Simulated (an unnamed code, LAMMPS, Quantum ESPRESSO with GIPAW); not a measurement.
# From local structure to NMR parameters in P2Si4Ca2Na4O17

The model is a phosphosilicate glass of 29 atoms, P2Si4Ca2Na4O17, relaxed by DFT.

```xyz
29
Lattice="7.3047 -0.3151 0.0208 -0.3151 7.4711 0.0871 0.0208 0.0871 7.5377" Properties=species:S:1:pos:R:3 pbc="T T T"
P     1.3927    3.4812    1.2531
P     4.1694   -0.0142    2.3401
Si    6.9435    6.8836    6.2021
Si    2.7120   -0.0120    7.0440
Si    6.6822    3.6109    6.4321
Si    3.4769    3.0577    6.4318
Ca    1.8030    1.8127    4.1544
Ca    1.5150    5.5677    4.3578
Na    5.6452    1.3330    4.5945
Na   -0.8569    8.2808    1.2878
Na    4.6431    4.0684    1.7073
Na    4.5304    5.8333    5.0563
O     3.1013    3.6718    4.9983
O     5.8478    0.0247    6.4831
O     4.9114    1.3435    2.3672
O     1.3176    2.1305    1.9396
O    -0.0007    3.1110    5.1963
O     4.8219    6.2569    2.5288
O     3.1390   -0.0708    3.4922
O     3.3667   -0.1341    0.9844
O     0.5135    0.0545    4.6049
O     2.6633    3.5379    0.2672
O     1.5093    4.6525    2.1965
O     5.0726    3.3388    6.8159
O     0.0723    3.5856    0.3647
O     6.8252    5.1961    6.0851
O     3.1320    1.4516    6.3125
O     2.6729    6.2184    6.1976
O     1.0655    0.1006    7.2815
```

Atoms are numbered through the whole cell, in this order.

```
atom  surroundings         further  mean bond (Å)  bridge angle (°)
 Si3            Q2       next 2 Si          1.642               143
 Si4            Q3  next 1 P, 2 Si          1.640               148
 Si5            Q3  next 1 P, 2 Si          1.642               155
 Si6            Q3  next 1 P, 2 Si          1.650               151
```

**Question.** What NMR parameters does DFT with PBE give for these sites (GIPAW shieldings, PAW field gradients)?

Reference lines, from the same functional and files: 29Si: δ = (307.6 − σ) / 1.246, zero at TMS, fitted to 11 measured sites in Al2Si2O5(OH)4, Al2SiO5, BaSiO3, Li2Si2O5, LiAlSi2O6, Mg3Si4O10(OH)2, Na2Si2O5, SiO2 and SrLi2SiO4 and others, with a scatter of 1.4 ppm (standard error over the points kept). Those crystals were relaxed in atoms and cell by the unnamed code on the PAW set used for this model (soft_1). The σ that goes into the line is σ_iso plus the shape term of a spherical sample, 7.2 ppm here. No line is used for 43Ca: fewer than four measured compounds were at hand. The silicon line rests on four-coordinate oxides alone.

σ_iso holds no macroscopic shape term. These nuclei have spin ½ and no quadrupolar coupling.

```csv
atom,σ_iso (ppm),span (ppm),δ_iso (ppm)
Si3,399.8,162.9,-79.8
Si4,431.0,122.3,-104.9
Si5,431.1,134.0,-104.9
Si6,427.0,106.7,-101.7
```

The mean 29Si shift falls with the number of bridging anions, by 24 ppm per bridge from Q2 to Q3, the order on which Qn assignments rest, though with so few atoms angles weigh in as well. A cell this small, quenched at 10 K/ps, samples local units but gives no reliable shares of them. The k mesh (2×2×2, shifted) is coarse and was not converged for this cell. The reference line of 29Si has a scatter of 1.4 ppm.

Measured cost of this study's runs, whether or not they are used above (PBE, Na4Ca2Si4P2O17, 29 atoms, k-mesh 2×2×2), on shared hosts:

| program | run | cutoff | hardware | wall time |
| --- | --- | --- | --- | --- |
| unnamed code | SCF and fields at the nuclei | 420 eV | 4 threads of Intel Xeon 6975P-C (Granite Rapids) | 6 s |

Each time is that of one step. Some steps read the files of earlier runs, which need not all be listed here.

[Logs are printed without paths, hosts, clocks, repeated set-up lines and the standing remarks that a program may print on its own settings, such as how far it seeks lower states.]

[Hosts, paths, dates, database ids (printed as entryN), source tags and the programs' standing remarks are cut or masked in the printed files.]

[Where a shifted k mesh is named, it is that of the shielding runs; field gradients and relaxations by the unnamed code can have run on the unshifted mesh.]

[This study's Quantum ESPRESSO runs used a patched development version (8.0dev).]
